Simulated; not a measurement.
## Au(111) / 5.0 Å vacuum / Au(111): how fine must the k-mesh be?

Aim: the cost and the error of coarse meshes across the current in Au(111) / 5.0 Å vacuum / Au(111).

Method: plane-wave DFT, PBE, PAW files; density and current solved under bias between two reservoirs (Landauer), atoms on ideal sites.

## (1) The structure

The cell holds 22 atoms: 22 Au. Cell: a = 2.884 Å, b = 2.884 Å, c = 66.092 Å, α = 90.0°, β = 90.0°, γ = 120.0°. It derives from Au. Regions: left lead, 11 atoms (11 Au); right lead, 11 atoms (11 Au). Vacuum lies along c.

## (2) Transmission mesh of span 12 Å

This rung takes 5×5 points for the density and 6×6 for the transmission; the ladder names a rung by the width, 12 Å, that the transmission's count times the spacing of lattice rows has to reach. The coarsest rung comes first, to see how wrong a quick look can be.

The input, input.yaml:

```yaml
crystal:
  lattice:
    - [2.8837582304, 0.0, 0.0]
    - [-1.4418791152, 2.4974078859, 0.0]
    - [0.0, 0.0, 66.0915747065]
  atoms:
    - { symbol: Au, position: [0.0, 0.0, 0.1059136513] }
    - { symbol: Au, position: [0.3333333333, 0.6666666667, 0.1415396558] }
    - { symbol: Au, position: [0.6666666667, 0.3333333333, 0.1771656603] }
    - { symbol: Au, position: [0.0, 0.0, 0.2127916647] }
    - { symbol: Au, position: [0.3333333333, 0.6666666667, 0.2484176692] }
    - { symbol: Au, position: [0.6666666667, 0.3333333333, 0.2840436736] }
    - { symbol: Au, position: [0.0, 0.0, 0.3196696781] }
    - { symbol: Au, position: [0.3333333333, 0.6666666667, 0.3552956826] }
    - { symbol: Au, position: [0.6666666667, 0.3333333333, 0.390921687] }
    - { symbol: Au, position: [0.0, 0.0, 0.4265476915] }
    - { symbol: Au, position: [0.3333333333, 0.6666666667, 0.4621736959] }
    - { symbol: Au, position: [0.0, 0.0, 0.5378263041] }
    - { symbol: Au, position: [0.3333333333, 0.6666666667, 0.5734523085] }
    - { symbol: Au, position: [0.6666666667, 0.3333333333, 0.609078313] }
    - { symbol: Au, position: [0.0, 0.0, 0.6447043174] }
    - { symbol: Au, position: [0.3333333333, 0.6666666667, 0.6803303219] }
    - { symbol: Au, position: [0.6666666667, 0.3333333333, 0.7159563264] }
    - { symbol: Au, position: [0.0, 0.0, 0.7515823308] }
    - { symbol: Au, position: [0.3333333333, 0.6666666667, 0.7872083353] }
    - { symbol: Au, position: [0.6666666667, 0.3333333333, 0.8228343397] }
    - { symbol: Au, position: [0.0, 0.0, 0.8584603442] }
    - { symbol: Au, position: [0.3333333333, 0.6666666667, 0.8940863487] }
kpoints:
  mp_grid: { grid: [5, 5, 1] }
hamiltonian:
  xc: pbe
scf:
  occupations: { method: fermi_dirac, width: 0.1 }
  max_iter: 80
output:
  current_voltage:
    leads: [[4, 5], [15, 16]]
    bias: [0.5]
    kmesh: [6, 6]
    de: 0.036
    electrode_ends: [10, 11]
  write_potential: true
  write_density: true
  volumetric_format: npy
```

The run is started by

```
> dft run input.yaml --threads 4 --pin off --max-ram 15360MiB --backend cpu --events-out ev --progress --plain --runs-dir out
```

Numbers of over 12 decimals in the logs are rounded to 6 here.

Log:

```text
Engine: dft, x86_64-unknown-linux-gnu
Pseudopotentials: kind: paw
Pseudopotential: Au, paw, valence charge 19, recommended cutoff 420 eV (normal), Au.paw
Functional definition: PBE
  parameter kappa = 0.804
  parameter beta = 0.066725
  exchange = pbe_x(kappa = kappa, mu = beta*pi^2/3)
  correlation = pbe_c(beta = beta)
Crystal: 22 atoms, lattice volume = 475.986 Å³
Basis set: ecut = 420 eV, 9293 PW (Γ)
Bands: 251, of which v1, the nominal top of the filled ones, is band 209 counted from 1 (208 counted from 0)
Symmetry: 12 space group operations
Space group: P-3m1 (ITA 164), of the structure as read, at distance tolerance 7.8e-5 Å
k-points: 5 of 25
Non-local potential: Au, projectors of the file, l = 0: 3, l = 1: 2, l = 2: 2, l = 3: 1
PAW form: soft (Blöchl's): semilocal exchange-correlation on the pseudo side does not see the compensation charge
PAW one-centre angular grid: Au, 590 points (default); XC on 64 Gauss nodes
Initial density: superposition of atomic densities (neutral atoms: chi_scale 0, normalization atom), corrected by the library's trained network
Initial wavefunctions: pseudopotential atomic-orbital guess
Functional: x = pbe(κ = 0.804, μ = 0.219515), c = pbe(β = 0.066725)
SCF iter   1: F=—  HF=-289285.112202 eV  |F-HF|=—  |Δ(HF+E_count)|=         —  Δρ=5.43e-3  dr2=7.56e0  ethr=1.77e-3  ⟨swp⟩=5.8  Hψ=4569  notcnv=0  defer=93
preconditioner: auto → LDOS  [metal: Δε(μ)=0.113 eV  Ē_g=10.237 eV  σ=0.100 eV  W_gap=0.28  n_scr=170 (ndim 8)  ℏωp=26.5 eV  f_vac=0.199  D(μ)=4.57/eV (n_scr^D=26)  β→1.0]
SCF iter   2: F=—  HF=-289284.927685 eV  |F-HF|=—  |Δ(HF+E_count)|=   1.85e-1  Δρ=2.78e-3  dr2=1.88e-1  ethr=1.77e-3  ⟨swp⟩=1.8  Hψ=1466  notcnv=0  defer=101
SCF iter   3: F=—  HF=-289284.917817 eV  |F-HF|=—  |Δ(HF+E_count)|=   9.87e-3  Δρ=1.70e-3  dr2=6.30e-2  ethr=4.50e-5  ⟨swp⟩=2.4  Hψ=1837  notcnv=0  defer=119
SCF iter   4: F=—  HF=-289284.908627 eV  |F-HF|=—  |Δ(HF+E_count)|=   9.19e-3  Δρ=4.60e-4  dr2=5.00e-3  ethr=1.51e-5  ⟨swp⟩=2.2  Hψ=1859  notcnv=0  defer=119
SCF iter   5: F=—  HF=-289284.907882 eV  |F-HF|=—  |Δ(HF+E_count)|=   7.46e-4  Δρ=1.02e-4  dr2=1.36e-4  ethr=1.20e-6  ⟨swp⟩=2.8  Hψ=1779  notcnv=0  defer=119
SCF iter   6: F=—  HF=-289284.907897 eV  |F-HF|=—  |Δ(HF+E_count)|=   1.52e-5  Δρ=3.71e-5  dr2=1.39e-5  ethr=3.26e-8  ⟨swp⟩=2.4  Hψ=1867  notcnv=0  defer=119
SCF iter   7: F=—  HF=-289284.908322 eV  |F-HF|=—  |Δ(HF+E_count)|=   4.25e-4  Δρ=1.45e-5  dr2=2.38e-6  ethr=3.33e-9  ⟨swp⟩=2.8  Hψ=2015  notcnv=0  defer=110
SCF iter   8: F=—  HF=-289284.908322 eV  |F-HF|=—  |Δ(HF+E_count)|=   5.81e-8  Δρ=5.40e-6  dr2=3.69e-7  ethr=5.69e-10  ⟨swp⟩=2.4  Hψ=1737  notcnv=0  defer=110
SCF iter   9: F=-289284.908322 eV  HF=-289284.908322 eV  |F-HF|=5.39e-8  |Δ(HF+E_count)|=   2.08e-8  Δρ=1.95e-6  dr2=7.62e-8  ethr=2.39e-11  ⟨swp⟩=15.6  Hψ=5856  notcnv=0
SCF 1 converged in 9 iterations: F = -289284.908322 eV  dr2 = 7.62e-8
  greatest PAW one-centre occupation: 1.000 electrons in one spin orbital (limit 2), on the Au atom at site 19 (counted from 0), in its partial waves of l = 0
bias +0 V, iteration  1: dr2 1.29e-1 eV, mean Fermi level 14.9413 eV
bias +0 V, iteration  2: dr2 1.62e-2 eV, mean Fermi level 14.9440 eV
bias +0 V, iteration  3: dr2 4.29e-4 eV, mean Fermi level 14.9448 eV
bias +0 V, iteration  4: dr2 1.46e-4 eV, mean Fermi level 14.9451 eV
bias +0 V, iteration  5: dr2 2.09e-5 eV, mean Fermi level 14.9452 eV
bias +0 V, iteration  6: dr2 2.95e-6 eV, mean Fermi level 14.9453 eV
bias +0 V, iteration  7: dr2 1.42e-7 eV, mean Fermi level 14.9454 eV
bias +0 V, iteration  8: dr2 1.46e-8 eV, mean Fermi level 14.9453 eV
bias +0.5 V, iteration  1: dr2 2.18e1 eV, mean Fermi level 14.9355 eV
bias +0.5 V, iteration  2: dr2 4.27e0 eV, mean Fermi level 14.9473 eV
bias +0.5 V, iteration  3: dr2 1.19e-2 eV, mean Fermi level 14.9452 eV
bias +0.5 V, iteration  4: dr2 8.65e-4 eV, mean Fermi level 14.9439 eV
bias +0.5 V, iteration  5: dr2 2.04e-5 eV, mean Fermi level 14.9439 eV
bias +0.5 V, iteration  6: dr2 4.38e-6 eV, mean Fermi level 14.9436 eV
bias +0.5 V, iteration  7: dr2 3.30e-7 eV, mean Fermi level 14.9436 eV
bias +0.5 V, iteration  8: dr2 4.82e-8 eV, mean Fermi level 14.9436 eV
transmission: 24 of 217 steps passed
transmission: 46 of 217 steps passed
[...]
transmission: 245 of 245 steps passed
WARN: The output density's exchange-correlation potential varies sharply where the density is thin. Do not read a vacuum level from v_tot or v_xc, or from such a field of the output density. On a cell that repeats whose density bears no net charge and no dipole along the vacuum's axis use v_es (v_loc + v_h of the components); under efield.dipole_correction with no amplitude use v_es + v_field, which holds any externa [...]
SCF converged after 9 iterations
Free energy (F): -289284.908322 eV
Harris-Foulkes:  -289284.908322 eV  (|F-HF|=5.39e-8)
Internal energy: -289284.766113 eV  (E = F + TS)
E sigma→0 (E₀):  -289284.837218 eV
Entropy (-TS):   -0.142209 eV (-6.464 meV/atom)
Fermi energy:    14.932617 eV
--- Per-component energies (eV) ---
  E_band       = -6818.101218
  E_kinetic    = 13311.411518
  E_local      = -662412.965071  (includes V_loc(G=0)·N_el)
  E_nonlocal   = 1634.151228
  E_hartree    = 327330.689466
  E_xc         = -5017.738801
  E_vxc        = -6057.223051  (∫ρ·V_xc dr)
  E_paw        = -213548.829079  (= ΣΔE_a)
  E_vpaw       = -7955.106285  (= ΣTr[D̂ρ^β])
  E_aug_tail   = 0.032655  (compensation charges beyond the density's cutoff)
  E_ewald      = 249418.481971
  E_smearing   = -0.142209  (= −TS)
  E_closure    = 0.000000  (closes the sum)
  Σ components = -289284.908322   (vs F -289284.908322, Δ=0.00e0)
--- Band table (eV; the first three rows and the last of 5) ---
  k-point 0: bands = [... 205 lower, 12.9511, 12.9512, 12.9512, 13.1986, 13.1986, 13.1989, 13.1989, 13.2212, ... 38 higher]
  k-point 1: bands = [... 205 lower, 12.9967, 13.2293, 13.2299, 13.2549, 13.2550, 13.4079, 13.4477, 14.0415, ... 38 higher]
  k-point 2: bands = [... 205 lower, 13.7136, 13.8713, 13.8752, 14.3788, 14.4022, 15.2068, 15.2436, 16.1319, ... 38 higher]
  k-point 4: bands = [... 205 lower, 16.8439, 17.0120, 17.0129, 17.1927, 17.1962, 17.4365, 17.4429, 17.7046, ... 38 higher]
--- Current–voltage curve ---
  leads      : [4, 5] from 7.00 to 30.55 and [15, 16] from 35.55 to 59.09 Å, reservoirs outside 21.98 and 44.11
  electrodes : end at 30.55 and 35.55 Å
  density    : 261 bands, filled at a thermal energy of 1.000e-1 eV; current at 300 K
  bias (V)   current (A)   every other point   every other energy   edges, levels   drop (V)   electrons moved   misfit (meV)   iterations
        +0      0.0000e0            0.0000e0             0.0000e0        0.0000e0     +0.000            0.00e0          111.6   8
      +0.5     8.1895e-7           5.9734e-7            8.1896e-7        0.0000e0     +0.477           6.02e-3          117.0   8
  At 0 V the conductance is 1.6483e-6 S, 2.2887e13 S/m².
```

Wall time 79 s (4 threads of AMD EPYC 7R13 (Zen 3), shared host); peak memory 3.2 GiB; 4.8 min of CPU time.

The run finished; it serves as a test, and its numbers are not taken as the result.

## (3) Transmission mesh of span 25 Å

This rung takes 8×8 points for the density and 12×12 for the transmission; the ladder names a rung by the width, 25 Å, that the transmission's count times the spacing of lattice rows has to reach.

input.yaml: that of step 2 with these lines changed.

```diff
@@ -29,3 +29,3 @@
 kpoints:
-  mp_grid: { grid: [5, 5, 1] }
+  mp_grid: { grid: [8, 8, 1] }
 hamiltonian:
@@ -39,3 +39,3 @@
     bias: [0.5]
-    kmesh: [6, 6]
+    kmesh: [12, 12]
     de: 0.036
```

Log:

```text
[...]
Crystal: 22 atoms, lattice volume = 475.986 Å³
Basis set: ecut = 420 eV, 9293 PW (Γ)
Bands: 251, of which v1, the nominal top of the filled ones, is band 209 counted from 1 (208 counted from 0)
Symmetry: 12 space group operations
[...]
k-points: 10 of 64
[...]
SCF iter   1: F=—  HF=-289283.341193 eV  |F-HF|=—  |Δ(HF+E_count)|=         —  Δρ=3.89e-3  dr2=5.46e0  ethr=1.77e-3  ⟨swp⟩=5.9  Hψ=9155  notcnv=0  defer=166
[...]
SCF iter   8: F=-289283.264509 eV  HF=-289283.264509 eV  |F-HF|=4.48e-8  |Δ(HF+E_count)|=   1.65e-8  Δρ=2.74e-6  dr2=7.34e-8  ethr=2.39e-11  ⟨swp⟩=16.3  Hψ=12341  notcnv=0
SCF 1 converged in 8 iterations: F = -289283.264509 eV  dr2 = 7.34e-8
[...]
bias +0 V, iteration  1: dr2 9.54e-2 eV, mean Fermi level 15.1724 eV
bias +0 V, iteration  2: dr2 3.39e-3 eV, mean Fermi level 15.1653 eV
bias +0 V, iteration  3: dr2 3.14e-4 eV, mean Fermi level 15.1700 eV
bias +0 V, iteration  4: dr2 1.35e-5 eV, mean Fermi level 15.1690 eV
bias +0 V, iteration  5: dr2 7.03e-7 eV, mean Fermi level 15.1694 eV
bias +0 V, iteration  6: dr2 9.77e-8 eV, mean Fermi level 15.1695 eV
bias +0.5 V, iteration  1: dr2 1.07e2 eV, mean Fermi level 15.1954 eV
bias +0.5 V, iteration  2: dr2 1.20e1 eV, mean Fermi level 15.1678 eV
bias +0.5 V, iteration  3: dr2 2.67e-1 eV, mean Fermi level 15.1691 eV
bias +0.5 V, iteration  4: dr2 1.43e-3 eV, mean Fermi level 15.1695 eV
bias +0.5 V, iteration  5: dr2 7.32e-5 eV, mean Fermi level 15.1688 eV
bias +0.5 V, iteration  6: dr2 2.01e-5 eV, mean Fermi level 15.1690 eV
bias +0.5 V, iteration  7: dr2 1.19e-6 eV, mean Fermi level 15.1690 eV
bias +0.5 V, iteration  8: dr2 5.60e-8 eV, mean Fermi level 15.1689 eV
transmission: 63 of 627 steps passed
transmission: 126 of 627 steps passed
[...]
transmission: 703 of 703 steps passed
[...]
SCF converged after 8 iterations
Free energy (F): -289283.264509 eV
[...]
Internal energy: -289282.978850 eV  (E = F + TS)
E sigma→0 (E₀):  -289283.121680 eV
Entropy (-TS):   -0.285659 eV (-12.985 meV/atom)
Fermi energy:    15.159110 eV
[...]
--- Band table (eV; the first three rows and the last of 10) ---
  k-point 0: bands = [... 205 lower, 12.9531, 12.9532, 12.9532, 13.1002, 13.1002, 13.1003, 13.1003, 13.1769, ... 38 higher]
  k-point 1: bands = [... 205 lower, 12.9729, 12.9731, 12.9766, 13.1247, 13.1248, 13.2067, 13.2068, 13.4199, ... 38 higher]
  k-point 2: bands = [... 205 lower, 13.1615, 13.1724, 13.1726, 13.2683, 13.2683, 13.7698, 13.8084, 14.4941, ... 38 higher]
  k-point 9: bands = [... 205 lower, 17.2872, 17.5274, 17.5314, 17.5999, 17.6056, 17.9434, 17.9536, 18.0348, ... 38 higher]
--- Current–voltage curve ---
[...]
electrodes : end at 30.55 and 35.55 Å
  density    : 265 bands, filled at a thermal energy of 1.000e-1 eV; current at 300 K
[...]
At 0 V the conductance is 2.3487e-6 S, 3.2613e13 S/m².
```

The job ended after 2.2 min (4 threads; peak memory 3.6 GiB; 8.4 min of CPU time).

The run finished; it serves as a test, and its numbers are not taken as the result.

## (4) Transmission mesh of span 50 Å

This rung takes 8×8 points for the density and 22×22 for the transmission; the ladder names a rung by the width, 50 Å, that the transmission's count times the spacing of lattice rows has to reach.

input.yaml: that of step 3 with these lines changed.

```diff
@@ -39,3 +39,3 @@
     bias: [0.5]
-    kmesh: [12, 12]
+    kmesh: [22, 22]
     de: 0.036
```

Log:

```text
[...]
Crystal: 22 atoms, lattice volume = 475.986 Å³
Basis set: ecut = 420 eV, 9293 PW (Γ)
Bands: 251, of which v1, the nominal top of the filled ones, is band 209 counted from 1 (208 counted from 0)
Symmetry: 12 space group operations
[...]
k-points: 10 of 64
[...]
SCF iter   1: F=—  HF=-289283.341193 eV  |F-HF|=—  |Δ(HF+E_count)|=         —  Δρ=3.89e-3  dr2=5.46e0  ethr=1.77e-3  ⟨swp⟩=5.9  Hψ=9155  notcnv=0  defer=166
[...]
SCF iter   8: F=-289283.264509 eV  HF=-289283.264509 eV  |F-HF|=4.48e-8  |Δ(HF+E_count)|=   1.65e-8  Δρ=2.74e-6  dr2=7.34e-8  ethr=2.39e-11  ⟨swp⟩=16.3  Hψ=12341  notcnv=0
SCF 1 converged in 8 iterations: F = -289283.264509 eV  dr2 = 7.34e-8
[...]
bias +0 V, iteration  1: dr2 9.54e-2 eV, mean Fermi level 15.1724 eV
bias +0 V, iteration  2: dr2 3.39e-3 eV, mean Fermi level 15.1653 eV
bias +0 V, iteration  3: dr2 3.14e-4 eV, mean Fermi level 15.1700 eV
bias +0 V, iteration  4: dr2 1.35e-5 eV, mean Fermi level 15.1690 eV
bias +0 V, iteration  5: dr2 7.03e-7 eV, mean Fermi level 15.1694 eV
bias +0 V, iteration  6: dr2 9.77e-8 eV, mean Fermi level 15.1695 eV
bias +0.5 V, iteration  1: dr2 1.07e2 eV, mean Fermi level 15.1954 eV
bias +0.5 V, iteration  2: dr2 1.20e1 eV, mean Fermi level 15.1678 eV
bias +0.5 V, iteration  3: dr2 2.67e-1 eV, mean Fermi level 15.1691 eV
bias +0.5 V, iteration  4: dr2 1.43e-3 eV, mean Fermi level 15.1695 eV
bias +0.5 V, iteration  5: dr2 7.32e-5 eV, mean Fermi level 15.1688 eV
bias +0.5 V, iteration  6: dr2 2.01e-5 eV, mean Fermi level 15.1690 eV
bias +0.5 V, iteration  7: dr2 1.19e-6 eV, mean Fermi level 15.1690 eV
bias +0.5 V, iteration  8: dr2 5.60e-8 eV, mean Fermi level 15.1689 eV
transmission: 174 of 1716 steps passed
transmission: 345 of 1716 steps passed
[...]
transmission: 1924 of 1924 steps passed
[...]
SCF converged after 8 iterations
Free energy (F): -289283.264509 eV
[...]
Internal energy: -289282.978850 eV  (E = F + TS)
E sigma→0 (E₀):  -289283.121680 eV
Entropy (-TS):   -0.285659 eV (-12.985 meV/atom)
Fermi energy:    15.159110 eV
[...]
--- Band table (eV; the first three rows and the last of 10) ---
  k-point 0: bands = [... 205 lower, 12.9531, 12.9532, 12.9532, 13.1002, 13.1002, 13.1003, 13.1003, 13.1769, ... 38 higher]
  k-point 1: bands = [... 205 lower, 12.9729, 12.9731, 12.9766, 13.1247, 13.1248, 13.2067, 13.2068, 13.4199, ... 38 higher]
  k-point 2: bands = [... 205 lower, 13.1615, 13.1724, 13.1726, 13.2683, 13.2683, 13.7698, 13.8084, 14.4941, ... 38 higher]
  k-point 9: bands = [... 205 lower, 17.2872, 17.5274, 17.5314, 17.5999, 17.6056, 17.9434, 17.9536, 18.0348, ... 38 higher]
--- Current–voltage curve ---
[...]
electrodes : end at 30.55 and 35.55 Å
  density    : 265 bands, filled at a thermal energy of 1.000e-1 eV; current at 300 K
[...]
+0.5     1.0943e-6           1.0393e-6            1.0943e-6      8.3860e-13     +0.487           7.65e-3           48.3   8
  At 0 V the conductance is 2.3716e-6 S, 3.2930e13 S/m².
```

The job ended after 2.7 min (4 threads; peak memory 3.6 GiB; 10 min of CPU time).

This step gave:

```yaml
free_energy: -289283.2645 eV
energy_at_zero_smearing: -289283.1217 eV
fermi_energy: 15.16 eV
conductance_at_0_v: 3.29e13 S/m²
conductance_at_0_v_per_cell: 0.03061 G₀
current_at_0p5_v: 1.09e-6 A
voltage_drop_at_0p5_v: 0.4873 V
cell_area: 7.202 Å²
i_v_at_the_lowest_positive_bias_per_cell: 0.02825 G₀
```

Cell area 7.202 Å². The current through one cell, I by bias:

| bias (V) | current through one cell, I (μA) |
| --- | --- |
| 0.000 | 0 |
| 0.500 | 1.09 |

Curves for up to five of the biases; the window between the two Fermi levels is ±V/2. The transmission per spin, zone mean by energy, zero at the mean Fermi level; read off at these points:

```csv
energy (eV),0 V,0.5 V
-0.540,-,0.0235
-0.504,-,0.0239
-0.468,-,0.0244
-0.432,-,0.0249
-0.396,-,0.0254
-0.360,-,0.0258
-0.324,-,0.0261
-0.288,0.0278,0.0261
-0.252,0.0284,0.0257
-0.216,0.0290,0.0262
-0.180,0.0295,0.0267
-0.144,0.0300,0.0272
-0.108,0.0304,0.0275
-0.072,0.0305,0.0273
-0.036,0.0300,0.0267
0.000,0.0304,0.0273
0.036,0.0311,0.0279
0.072,0.0317,0.0285
0.108,0.0321,0.0292
0.144,0.0322,0.0299
0.180,0.0311,0.0306
0.216,0.0316,0.0314
0.252,0.0324,0.0322
0.288,0.0333,0.0330
0.324,-,0.0338
0.360,-,0.0346
0.396,-,0.0353
0.432,-,0.0357
0.468,-,0.0345
0.504,-,0.0310
0.540,-,0.0318
```

The open channels of the leads at 0 V, zone mean by energy, zero at the Fermi level:

```
energy (eV)  channels left  channels right
     -0.288          0.775           0.775
     -0.252          0.800           0.800
     -0.216          0.800           0.800
     -0.180          0.800           0.800
     -0.144          0.800           0.800
     -0.108          0.800           0.800
     -0.072          0.800           0.800
     -0.036          0.800           0.800
      0.000          0.800           0.800
      0.036          0.800           0.800
      0.072          0.800           0.800
      0.108          0.800           0.800
      0.144          0.800           0.800
      0.180          0.800           0.800
      0.216          0.787           0.787
      0.252          0.787           0.787
      0.288          0.787           0.787
```

Hartree potential energy less that at 0 V, planar mean, 0.5 V against z:

```
z (Å)  Hartree potential energy less that at 0 V, planar mean, 0.5 V (eV)
  0.0                                                            -0.00555
  2.5                                                               0.108
  5.0                                                               0.218
  7.5                                                               0.246
 10.0                                                               0.248
 12.5                                                               0.247
 15.0                                                               0.245
 17.5                                                               0.243
 20.0                                                               0.242
 22.5                                                               0.243
 25.0                                                               0.244
 27.5                                                               0.246
 30.0                                                               0.239
 32.5                                                               0.115
 35.0                                                              -0.231
 37.5                                                              -0.245
 40.0                                                              -0.245
 42.5                                                              -0.245
 45.0                                                              -0.246
 47.5                                                              -0.246
 50.0                                                              -0.247
 52.5                                                              -0.249
 55.0                                                              -0.249
 57.5                                                              -0.248
 60.0                                                              -0.247
 62.5                                                              -0.167
 65.0                                                             -0.0550
```

The biased cycles converged, and the potential of a lead differs from one period to the next by at most 48 meV, within some hundredths of an eV as wanted.

[end of part 1 of 2]

[Logs are printed without paths, hosts, clocks, repeated set-up lines and the standing remarks that a program may print on its own settings, such as how far it seeks lower states.]

[Hosts, paths, dates, database ids (printed as entryN), source tags and the programs' standing remarks are cut or masked in the printed files.]
